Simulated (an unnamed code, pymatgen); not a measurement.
# Powder pattern of Cd2CoN2

Space group I4/mmm (no. 139), a = 3.4576 Å, c = 11.7204 Å.

```
site  atom    x    y       z
  4e    Cd  1/2  1/2  0.1473
  2a    Co    0    0       0
  4e     N  1/2  1/2  0.3484
```

A made-up structure: cell and coordinates come from a PBE relaxation of a made-up starting structure.

Give the powder pattern for Cu Kα (mean) X-rays, λ = 1.54184 Å, 2θ from 5° to 90° (lines of intensity 0.1 or more; no thermal factor).

| 2θ (°) | d (Å) | I | hkl |
| --- | --- | --- | --- |
| 15.119 | 5.8602 | 0.3 | 002 |
| 26.884 | 3.3163 | 10.6 | 101 |
| 30.509 | 2.9301 | 13.4 | 004 |
| 34.644 | 2.5892 | 100.0 | 103 |
| 36.760 | 2.4449 | 68.5 | 110 |
| 39.956 | 2.2564 | 0.1 | 112 |
| 46.489 | 1.9534 | 10.9 | 006 |
| 46.823 | 1.9402 | 4.5 | 105 |
| 48.494 | 1.8772 | 13.7 | 114 |
| 52.965 | 1.7288 | 22.3 | 200 |
| 60.382 | 1.5330 | 2.5 | 211 |
| 60.683 | 1.5261 | 18.4 | 116 |
| 61.538 | 1.5070 | 5.9 | 107 |
| 62.364 | 1.4890 | 6.1 | 204 |
| 63.499 | 1.4651 | 1.8 | 008 |
| 64.850 | 1.4378 | 31.1 | 213 |
| 73.095 | 1.2946 | 10.2 | 206 |
| 73.349 | 1.2907 | 2.1 | 215 |
| 75.679 | 1.2567 | 4.1 | 118 |
| 78.194 | 1.2224 | 6.6 | 220 |
| 78.481 | 1.2187 | 3.1 | 109 |
| 82.258 | 1.1720 | 1.1 | 0 0 10 |
| 84.461 | 1.1470 | 0.5 | 301 |
| 85.476 | 1.1360 | 5.0 | 217 |
| 86.207 | 1.1282 | 2.5 | 224 |
| 87.220 | 1.1177 | 2.8 | 208 |
| 88.436 | 1.1054 | 6.8 | 303 |
| 89.671 | 1.0934 | 9.5 | 310 |

The strongest lines are 103 at 34.64°, 110 at 36.76° and 213 at 64.85°. Calculated with pymatgen: kinematic powder X-ray diffraction, neutral independent atoms without anomalous dispersion, Lorentz-polarisation factor of an unpolarised beam without monochromator.

Intensity goes as |F|² × multiplicity × Lorentz-polarisation factor, with F = Σ f exp(−B s²) × Σ exp 2πi(hx + ky + lz) over the elements, s = sin θ/λ (f in electrons):

| hkl | s (Å⁻¹) | Cd: f·T × phase sum | Co: f·T × phase sum | N: f·T × phase sum | abs F | m | LP | I |
| --- | --- | --- | --- | --- | --- | --- | --- | --- |
| 103 | 0.193 | 39.36 × (3.74) | 21.35 × (2.00) | 4.67 × (-3.84) | 171.8 | 8 | 19.8 | 100.0 |
| 101 | 0.151 | 41.88 × (-2.41) | 22.88 × (2.00) | 5.37 × (2.32) | 42.6 | 8 | 34.2 | 10.6 |
| 110 | 0.205 | 38.68 × (4.00) | 20.95 × (2.00) | 4.49 × (4.00) | 214.6 | 4 | 17.4 | 68.5 |

For 103, |F| is 79 % of what all atoms in phase would give; for 101 it is 18 %.

Run times and hardware (Cd2CoN2), all on 4 threads of Arm Neoverse V1, shared host:

| program | run | level | atoms | k-mesh | cutoff | wall time |
| --- | --- | --- | --- | --- | --- | --- |
| pymatgen | X-ray powder pattern | – | – | – | – | 1.5 s |
| unnamed code | cell relaxation | PBE, spin-polarised | 5 | 11×11×11 | 420 eV | 2.6 min |

[Logs are printed without paths, hosts, clocks, repeated set-up lines and the standing remarks that a program may print on its own settings, such as how far it seeks lower states.]

[A formula made up here can match a known compound.]
